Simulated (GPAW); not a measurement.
**1T-NbSSe monolayer: simulated STM images**

Wanted: filled- and empty-state images of 1T-NbSSe monolayer, with its work function.

Main program and level: GPAW 26.7.0; GPAW, PAW setups; layer in a repeated cell with vacuum, relaxation of atoms and in-plane cell, in the first sound run; inputs show where later runs differ.

## (1) Starting point

The cell holds 3 atoms: 1 Se, 1 Nb and 1 S. Cell: a = 3.405 Å, b = 3.405 Å, c = 19.463 Å, α = 90.0°, β = 90.0°, γ = 120.0°. Vacuum lies along c.

## (2) Relaxing the atoms

Forces are removed first; all later runs use this geometry.

The input, run.py:

```python
import json
import numpy as np
from ase import Atoms
from ase.filters import FrechetCellFilter
from ase.optimize import BFGS
from gpaw import GPAW, PW

slab = Atoms(
    ['Se', 'Nb', 'S'],
    positions=[
        [1.70250, 0.98294, 8.00000],
        [0.00000, 0.00000, 9.84492],
        [-0.00000, 1.96588, 11.46277]],
    cell=[[3.405, 0.0, 0.0], [-1.7025, 2.94882, 0.0], [0.0, 0.0, 19.4628]],
    pbc=[True, True, True])

slab.calc = GPAW(mode=PW(600), xc='PBE', kpts={'size': (9, 9, 1), 'gamma': True},
                 occupations={'name': 'fermi-dirac', 'width': 0.05}, nbands='160%',
                 convergence={'density': 1e-05}, maxiter=200,
                 symmetry={'tolerance': 1e-3}, txt='slab.txt')
result = {}
# The in-plane cell is free; stress needs a cell that repeats along all three vectors
path = []
opt = BFGS(FrechetCellFilter(slab, mask=[1, 1, 0, 0, 0, 1]), maxstep=0.2)
opt.attach(lambda: path.append((slab.get_potential_energy(), slab.positions.tolist(), slab.get_forces().tolist())))
result['relaxed'] = bool(opt.run(fmax=0.02, steps=45))
result['path'] = path
result['cell'] = slab.cell.tolist()
print('in-plane lattice', slab.cell.cellpar().round(4)[[0, 1, 5]])
energy = slab.get_potential_energy()
fermi = slab.calc.get_fermi_level()
v = slab.calc.get_electrostatic_potential().mean((0, 1)) - fermi
n = slab.calc.get_pseudo_density().mean((0, 1))
L = slab.cell[2, 2]
z = np.arange(len(v)) * L / len(v)
low, high = slab.positions[:, 2].min(), slab.positions[:, 2].max()
below, above = np.interp([low - 5.8, high + 5.8], z, v)
slopes = [np.interp(x, z, np.gradient(v, z)) for x in (low - 5.8, high + 5.8)]
eps = np.array([[slab.calc.get_eigenvalues(k, s) for k in range(len(slab.calc.get_ibz_k_points()))]
                for s in range(slab.calc.get_number_of_spins())]) - fermi
top, bottom = eps[eps < 0].max(), eps[eps > 0].min()
dipole = slab.get_dipole_moment()[2]
print(f'energy {energy:.4f} eV, Fermi level {fermi:.4f} eV, dipole {dipole:.5f} e A')
print(f'potential 5.8 A off the faces, from the Fermi level: lower {below:.4f} eV, upper {above:.4f} eV')
print(f'slope of the potential there: lower {slopes[0]:.5f}, upper {slopes[1]:.5f} eV/A')
print(f'nearest levels on the mesh: {top:.4f} and {bottom:.4f} eV')
print('magnetic moment', round(slab.get_magnetic_moment(), 3))
result.update(energy=energy, fermi=fermi, dipole=dipole, below=below, above=above, slopes=slopes, edges=[top, bottom],
              z=z.tolist(), v=v.tolist(), n=n.tolist(), positions=slab.positions.tolist(),
              forces=slab.get_forces(apply_constraint=False).tolist(), moments=slab.get_magnetic_moments().tolist())
json.dump(result, open('result.json', 'w'))
```

Started as:

```sh
OMP_NUM_THREADS=1 OPENBLAS_NUM_THREADS=1 python run.py
```

Output:

```text
Step          Energy          fmax
BFGS:    0      -20.559109        1.408395
BFGS:    1      -20.616095        1.143846
BFGS:    2      -20.709988        0.404146
BFGS:    3      -20.714700        0.269953
BFGS:    4      -20.719058        0.177474
BFGS:    5      -20.727594        0.202139
BFGS:    6      -20.730789        0.121508
BFGS:    7      -20.731526        0.045705
BFGS:    8      -20.731580        0.021202
BFGS:    9      -20.731586        0.005793
in-plane lattice [  3.4308   3.4308 120.    ]
energy -20.7207 eV, Fermi level -1.2060 eV, dipole -0.03039 e A
potential 5.8 A off the faces, from the Fermi level: lower 5.0787 eV, upper 5.2082 eV
slope of the potential there: lower -0.02780, upper -0.02776 eV/A
nearest levels on the mesh: -0.0295 and 0.0157 eV
magnetic moment 0.0
```

The job ended after 3.9 min (1 thread of Arm Neoverse V1, shared host; peak memory 0.33 GiB).

This step gave:

```
dipole along the normal                    : -0.03039 e·Å
levels nearest the Fermi level on the mesh : -0.02949, 0.01565 eV from the Fermi level
```

Table of electrostatic potential energy of an electron (without an applied field's), less the Fermi level, planar mean by z:

z (Å), electrostatic potential energy of an electron (without an applied field's), less the Fermi level, planar mean (eV) and a bar from the least value:
```
      0.0        5.1 ##############################
      0.5        5.1 ##############################
      1.0        5.1 ##############################
      1.5        5.1 ##############################
      2.0        5.1 ##############################
      2.5        5.1 ##############################
      3.0        5.1 ##############################
      3.5        5.0 ##############################
      4.0        5.0 ##############################
      4.5        5.0 ##############################
      5.0        5.0 ##############################
      5.5        5.0 ##############################
      6.0        4.9 ##############################
      6.5        4.6 #############################
      7.0        3.3 ###########################
      7.5       -2.3 ####################
      8.0      -17.0 ##
      8.5      -10.8 ##########
      9.0       -4.9 #################
      9.5      -14.2 #####
     10.0      -18.3 
     10.5       -7.7 ##############
     11.0      -10.2 ##########
     11.5      -13.0 #######
     12.0        0.1 #######################
     12.5        4.3 #############################
     13.0        5.1 ##############################
     13.5        5.3 ##############################
     14.0        5.3 ##############################
     14.5        5.3 ##############################
     15.0        5.3 ##############################
     15.5        5.3 ##############################
     16.0        5.2 ##############################
     16.5        5.2 ##############################
     17.0        5.2 ##############################
     17.5        5.2 ##############################
     18.0        5.2 ##############################
     18.5        5.2 ##############################
     19.0        5.2 ##############################
```

Pseudo valence density, planar mean against z:

z (Å), pseudo valence density, planar mean (e/Å³) and a bar:
```
      4.5       0.00 
      5.0       0.00 
      5.5       0.00 
      6.0       0.00 
      6.5       0.02 #
      7.0       0.08 ##
      7.5       0.28 ########
      8.0       0.25 #######
      8.5       0.42 ############
      9.0       0.39 ###########
      9.5       0.78 ######################
     10.0       1.06 ##############################
     10.5       0.50 ##############
     11.0       0.45 #############
     11.5       0.36 ##########
     12.0       0.24 #######
     12.5       0.06 ##
     13.0       0.01 
     13.5       0.00 
     14.0       0.00 
     14.5       0.00
```

The relaxation lowered the energy of the cell by 0.173 eV (energies extrapolated to zero smearing; the optimiser's log prints free energies). The largest force left on a free atom is 0.0058 eV/Å.

## (3) The slab's potential

With the geometry fixed, the planar mean of the potential gives the vacuum level on each side.

This step: GPAW, PAW setups; slab in vacuum (GPAW 26.7.0).

The cell differs from the one that the last finished run ended in (c 19.463 → 19.203 Å).

The input, run.py:

```python
import json
import numpy as np
from ase import Atoms
from ase.dft.stm import STM
from gpaw import GPAW, PW

slab = Atoms(
    ['Se', 'Nb', 'S'],
    positions=[
        [1.71539, 0.99038, 8.00000],
        [0.00000, -0.00000, 9.71232],
        [0.00000, 1.98077, 11.20305]],
    cell=[[3.43078, 0.0, 0.0], [-1.71539, 2.97115, 0.0], [0.0, 0.0, 19.203]],
    pbc=[True, True, False])

slab.calc = GPAW(mode=PW(400), xc='PBE', kpts={'size': (9, 9, 1), 'gamma': True},
                 occupations={'name': 'fermi-dirac', 'width': 0.05}, nbands='160%',
                 convergence={'density': 1e-05}, maxiter=200,
                 poissonsolver={'dipolelayer': 'xy'},
                 symmetry={'tolerance': 1e-3}, txt='slab.txt')
result = {}
energy = slab.get_potential_energy()
fermi = slab.calc.get_fermi_level()
v = slab.calc.get_electrostatic_potential().mean((0, 1)) - fermi
n = slab.calc.get_pseudo_density().mean((0, 1))
L = slab.cell[2, 2]
z = np.arange(len(v)) * L / len(v)
low, high = slab.positions[:, 2].min(), slab.positions[:, 2].max()
below, above = np.interp([low - 5.8, high + 5.8], z, v)
slopes = [np.interp(x, z, np.gradient(v, z)) for x in (low - 5.8, high + 5.8)]
eps = np.array([[slab.calc.get_eigenvalues(k, s) for k in range(len(slab.calc.get_ibz_k_points()))]
                for s in range(slab.calc.get_number_of_spins())]) - fermi
top, bottom = eps[eps < 0].max(), eps[eps > 0].min()
dipole = slab.get_dipole_moment()[2]
print(f'energy {energy:.4f} eV, Fermi level {fermi:.4f} eV, dipole {dipole:.5f} e A')
print(f'potential 5.8 A off the faces, from the Fermi level: lower {below:.4f} eV, upper {above:.4f} eV')
print(f'slope of the potential there: lower {slopes[0]:.5f}, upper {slopes[1]:.5f} eV/A')
print(f'nearest levels on the mesh: {top:.4f} and {bottom:.4f} eV')
print('magnetic moment', round(slab.get_magnetic_moment(), 3))
result.update(energy=energy, fermi=fermi, dipole=dipole, below=below, above=above, slopes=slopes, edges=[top, bottom],
              z=z.tolist(), v=v.tolist(), n=n.tolist(), positions=slab.positions.tolist(),
              forces=slab.get_forces(apply_constraint=False).tolist(), moments=slab.get_magnetic_moments().tolist())

# Images need the states of the whole zone, up to time reversal
slab.calc = slab.calc.fixed_density(symmetry={'point_group': False}, txt='states.txt', nbands='250%',
                                    convergence={'bands': 'CBM+1.3'})
stm = STM(slab)
result['stm'] = []
for bias in [-1.0, 1.0]:
    height = high + 3.5
    current = stm.get_averaged_current(bias, height)
    x, y, h = stm.scan(bias, current)
    i, f = divmod(height / L * stm.ldos.shape[2], 1)
    I = abs((1 - f) * stm.ldos[:, :, int(i)] + f * stm.ldos[:, :, int(i) + 1])
    print(f'bias {bias} V: mean current at 3.5 A {current:.4e}, corrugation {np.ptp(h):.4f} A')
    result['stm'].append(dict(bias=bias, current=current, h=(h - high).tolist(), I=I.tolist()))
json.dump(result, open('result.json', 'w'))
```

Output:

```text
energy -20.6866 eV, Fermi level -1.1551 eV, dipole -0.02218 e A
potential 5.8 A off the faces, from the Fermi level: lower 4.9493 eV, upper 5.3444 eV
slope of the potential there: lower -0.00002, upper 0.00004 eV/A
nearest levels on the mesh: -0.0299 and 0.0156 eV
magnetic moment 0.0
bias -1.0 V: mean current at 3.5 A 3.2723e-06, corrugation 0.5973 A
bias 1.0 V: mean current at 3.5 A 1.6699e-05, corrugation 0.1965 A
```

Wall time 61 s (1 thread); peak memory 0.32 GiB.

This step gave:

```
dipole along the normal                    : -0.02218 e·Å
levels nearest the Fermi level on the mesh : -0.02993, 0.01564 eV from the Fermi level
upper work function                        : 5.344 eV
lower work function                        : 4.949 eV
corrugation -1                             : 0.5973 Å
corrugation 1                              : 0.1965 Å
```

Table of electrostatic potential energy of an electron (without an applied field's), less the Fermi level, planar mean by z:

| z (Å) | electrostatic potential energy of an electron (without an applied field's), less the Fermi level, planar mean (eV) |
| --- | --- |
| 0.0 | 5.15 |
| 0.5 | 4.95 |
| 1.0 | 4.95 |
| 1.5 | 4.95 |
| 2.0 | 4.95 |
| 2.5 | 4.95 |
| 3.0 | 4.95 |
| 3.5 | 4.95 |
| 4.0 | 4.95 |
| 4.5 | 4.95 |
| 5.0 | 4.94 |
| 5.5 | 4.92 |
| 6.0 | 4.83 |
| 6.5 | 4.41 |
| 7.0 | 2.46 |
| 7.5 | -5.47 |
| 8.0 | -18.7 |
| 8.5 | -7.62 |
| 9.0 | -6.19 |
| 9.5 | -17.3 |
| 10.0 | -15.6 |
| 10.5 | -6.56 |
| 11.0 | -13.3 |
| 11.5 | -8.99 |
| 12.0 | 1.82 |
| 12.5 | 4.64 |
| 13.0 | 5.20 |
| 13.5 | 5.32 |
| 14.0 | 5.34 |
| 14.5 | 5.34 |
| 15.0 | 5.34 |
| 15.5 | 5.34 |
| 16.0 | 5.34 |
| 16.5 | 5.34 |
| 17.0 | 5.34 |
| 17.5 | 5.34 |
| 18.0 | 5.34 |
| 18.5 | 5.34 |
| 19.0 | 5.26 |

The pseudo valence density, planar mean by z:

z (Å), pseudo valence density, planar mean (e/Å³) and a bar:
```
        4       0.00 
        5       0.00 
        6       0.01 
        7       0.12 ####
        8       0.24 ########
        9       0.42 ##############
       10       0.88 ##############################
       11       0.42 ##############
       12       0.18 ######
       13       0.01 
       14       0.00 
       15       0.00
```

Tip height over the top atom over a1 and a2. Sample bias -1 V, constant current at the mean current 3.5 Å over the top atom.

Ten even steps from '_' (3.09 Å) to '@' (3.69 Å):
```
__::--++**##%%%%%%%%##**++--::__
::--++**##%%@@@@@@%%##**++--::..
--++**##%%@@@@@@@@%%##**++------
++**##%%@@@@@@@@@@%%##**++======
**##%%@@@@@@@@@@@@%%##**++++++++
##%%@@@@@@@@@@@@@@%%##**++++++**
##%%@@@@@@@@@@@@%%##************
##%%@@@@@@@@@@%%####**********##
##%%%%%%%%%%%%####************##
##############******************
********************************
++++++++++++++**************++++
--------==++++************++++==
::::::--==++++**********++++==--
____..--==++****####****++==--..
____::--++**##########**++--::__
```
Columns: a1 from 0 to 0.938; rows upwards: a2 from 0 to 0.938.

Local density of states summed over the bias window over a1 and a2. Sample bias -1 V, constant height 3.5 Å over the top atom.

Values in units of 1e-6 arbitrary, 16 rows by 16 columns:
```
1.4 1.6 2.0 2.5 3.1 3.6 4.0 4.2 4.2 4.0 3.6 3.1 2.5 2.0 1.6 1.4
1.7 2.0 2.5 3.1 3.7 4.3 4.6 4.8 4.6 4.3 3.7 3.1 2.5 2.0 1.7 1.6
2.1 2.5 3.1 3.8 4.4 4.9 5.2 5.2 4.9 4.4 3.8 3.1 2.5 2.1 1.9 1.9
2.6 3.1 3.7 4.4 5.0 5.4 5.6 5.4 5.0 4.4 3.7 3.1 2.6 2.2 2.1 2.2
3.1 3.6 4.3 4.9 5.4 5.7 5.7 5.4 4.9 4.3 3.6 3.1 2.7 2.4 2.4 2.7
3.5 4.0 4.6 5.2 5.6 5.7 5.6 5.2 4.6 4.0 3.5 3.1 2.8 2.7 2.8 3.1
3.8 4.2 4.8 5.2 5.4 5.4 5.2 4.8 4.2 3.8 3.3 3.1 2.9 2.9 3.1 3.3
3.8 4.2 4.6 4.9 5.0 4.9 4.6 4.2 3.8 3.5 3.2 3.1 3.0 3.1 3.2 3.5
3.8 4.0 4.3 4.4 4.4 4.3 4.0 3.8 3.5 3.2 3.1 3.0 3.0 3.1 3.2 3.5
3.5 3.6 3.7 3.8 3.7 3.6 3.5 3.3 3.2 3.1 3.0 3.0 3.0 3.1 3.2 3.3
3.1 3.1 3.1 3.1 3.1 3.1 3.1 3.1 3.1 3.0 3.0 3.0 3.0 3.1 3.1 3.1
2.6 2.5 2.5 2.5 2.6 2.7 2.8 2.9 3.0 3.0 3.0 3.0 3.0 2.9 2.8 2.7
2.1 2.0 2.0 2.1 2.2 2.4 2.7 2.9 3.1 3.1 3.1 3.1 2.9 2.7 2.4 2.2
1.7 1.6 1.7 1.9 2.1 2.4 2.8 3.1 3.2 3.2 3.2 3.1 2.8 2.4 2.1 1.9
1.4 1.4 1.6 1.9 2.2 2.7 3.1 3.3 3.5 3.5 3.3 3.1 2.7 2.2 1.9 1.6
1.3 1.4 1.7 2.1 2.6 3.1 3.5 3.8 3.8 3.8 3.5 3.1 2.6 2.1 1.7 1.4
```
Columns: a1 from 0 to 0.938; rows upwards: a2 from 0 to 0.938.

Tip height over the top atom over a1 and a2. Sample bias 1 V, constant current at the mean current 3.5 Å over the top atom.

Ten even steps from '0' (3.41 Å) to '9' (3.61 Å):
```
0013456666543100
1134567776543110
2346788887643211
3457899987543222
4568999986543223
4678999876433333
5678998765433334
5678887654333334
5667766543322334
4556554433222334
4444443332222333
3333333332223333
2112223333333322
1011223333333221
0001233444433210
0012344555443210
```
Columns: a1 from 0 to 0.938; rows upwards: a2 from 0 to 0.938.

Local density of states summed over the bias window over a1 and a2. Sample bias 1 V, constant height 3.5 Å over the top atom.

Ten even steps from '0' (1.38 × 1e-5 arbitrary) to '9' (2.12 × 1e-5 arbitrary):
```
0012345665432100
0124567776542100
1245788887542111
2357899987532111
3468999986432222
4578999875432223
4678998764322223
4678887643222223
4567765432222223
4455544322212223
3344333222112223
2222222222222222
1111122222222221
0001122222222211
0001123333332110
0001234444432100
```
Columns: a1 from 0 to 0.938; rows upwards: a2 from 0 to 0.938.

The potential is flat to 4.0e-5 eV/Å where it is read, so the vacuum is wide enough.

## (4) A changed run

One more run, with changed settings.

The input, run.py:

```python
import json
import numpy as np
from ase import Atoms
from gpaw import GPAW, PW

slab = Atoms(
    ['Se', 'Nb', 'S'],
    positions=[
        [1.71539, 0.99038, 8.00000],
        [0.00000, -0.00000, 9.71232],
        [0.00000, 1.98077, 11.20305]],
    cell=[[3.43078, 0.0, 0.0], [-1.71539, 2.97115, 0.0], [0.0, 0.0, 19.203]],
    pbc=[True, True, False])

slab.calc = GPAW(mode=PW(400), xc='PBE', kpts={'size': (9, 9, 1), 'gamma': True},
                 occupations={'name': 'fermi-dirac', 'width': 0.05}, nbands='160%',
                 convergence={'density': 1e-05}, maxiter=50,
                 poissonsolver={'dipolelayer': 'xy'},
                 symmetry={'tolerance': 1e-3}, txt='slab.txt')
result = {}
energy = slab.get_potential_energy()
fermi = slab.calc.get_fermi_level()
v = slab.calc.get_electrostatic_potential().mean((0, 1)) - fermi
n = slab.calc.get_pseudo_density().mean((0, 1))
L = slab.cell[2, 2]
z = np.arange(len(v)) * L / len(v)
low, high = slab.positions[:, 2].min(), slab.positions[:, 2].max()
below, above = np.interp([low - 1.0, high + 1.0], z, v)
slopes = [np.interp(x, z, np.gradient(v, z)) for x in (low - 1.0, high + 1.0)]
eps = np.array([[slab.calc.get_eigenvalues(k, s) for k in range(len(slab.calc.get_ibz_k_points()))]
                for s in range(slab.calc.get_number_of_spins())]) - fermi
top, bottom = eps[eps < 0].max(), eps[eps > 0].min()
dipole = slab.get_dipole_moment()[2]
print(f'energy {energy:.4f} eV, Fermi level {fermi:.4f} eV, dipole {dipole:.5f} e A')
print(f'potential 1.0 A off the faces, from the Fermi level: lower {below:.4f} eV, upper {above:.4f} eV')
print(f'slope of the potential there: lower {slopes[0]:.5f}, upper {slopes[1]:.5f} eV/A')
print(f'nearest levels on the mesh: {top:.4f} and {bottom:.4f} eV')
print('magnetic moment', round(slab.get_magnetic_moment(), 3))
result.update(energy=energy, fermi=fermi, dipole=dipole, below=below, above=above, slopes=slopes, edges=[top, bottom],
              z=z.tolist(), v=v.tolist(), n=n.tolist(), positions=slab.positions.tolist(),
              forces=slab.get_forces(apply_constraint=False).tolist(), moments=slab.get_magnetic_moments().tolist())
json.dump(result, open('result.json', 'w'))
```

Output:

```text
energy -20.6866 eV, Fermi level -1.1551 eV, dipole -0.02218 e A
potential 1.0 A off the faces, from the Fermi level: lower 2.4570 eV, upper 3.4922 eV
slope of the potential there: lower -7.58660, upper 6.02555 eV/A
nearest levels on the mesh: -0.0299 and 0.0156 eV
magnetic moment 0.0
```

The job ended after 15 s (1 thread; peak memory 0.18 GiB).

The run finished. A setting was moved off its sound value on purpose, so it serves as a test and not as the result.

The fault put into the input: the potential probed 1 A off the face (probe = 1.0).

## (5) Summary of results

```json
{"work function, upper and lower face": "5.344 and 4.949 eV", "dipole along the normal": "-0.0222 e Å", "corrugation at -1 V": "0.597 Å", "corrugation at 1 V": "0.197 Å"}
```

What this shows: The corrugation at constant current is largest at -1 V, where the tip height varies by 0.60 Å over the cell. Negative sample bias images filled states, positive bias empty ones. The two faces differ by 0.40 eV, the step that the slab's dipole makes (e p/(ε0 A) gives 0.39 eV), so the dipole layer is needed. The images are of Tersoff-Hamann type: an s-wave tip, no tip-sample forces, heights closer than in a microscope. The relaxation of atoms and cell ran in a fully periodic cell without the dipole layer, so the atoms of this polar layer felt a small spurious field. The cell holds an odd number of electrons, so without spin polarisation it must come out metallic and without a moment, whatever its true state. The layer's cell and atoms come from the relaxation; spin-orbit coupling and temperature are left out.

[Logs are printed without paths, hosts, clocks, repeated set-up lines and the standing remarks that a program may print on its own settings, such as how far it seeks lower states.]

[Hosts, paths, dates, database ids (printed as entryN), source tags and the programs' standing remarks are cut or masked in the printed files.]
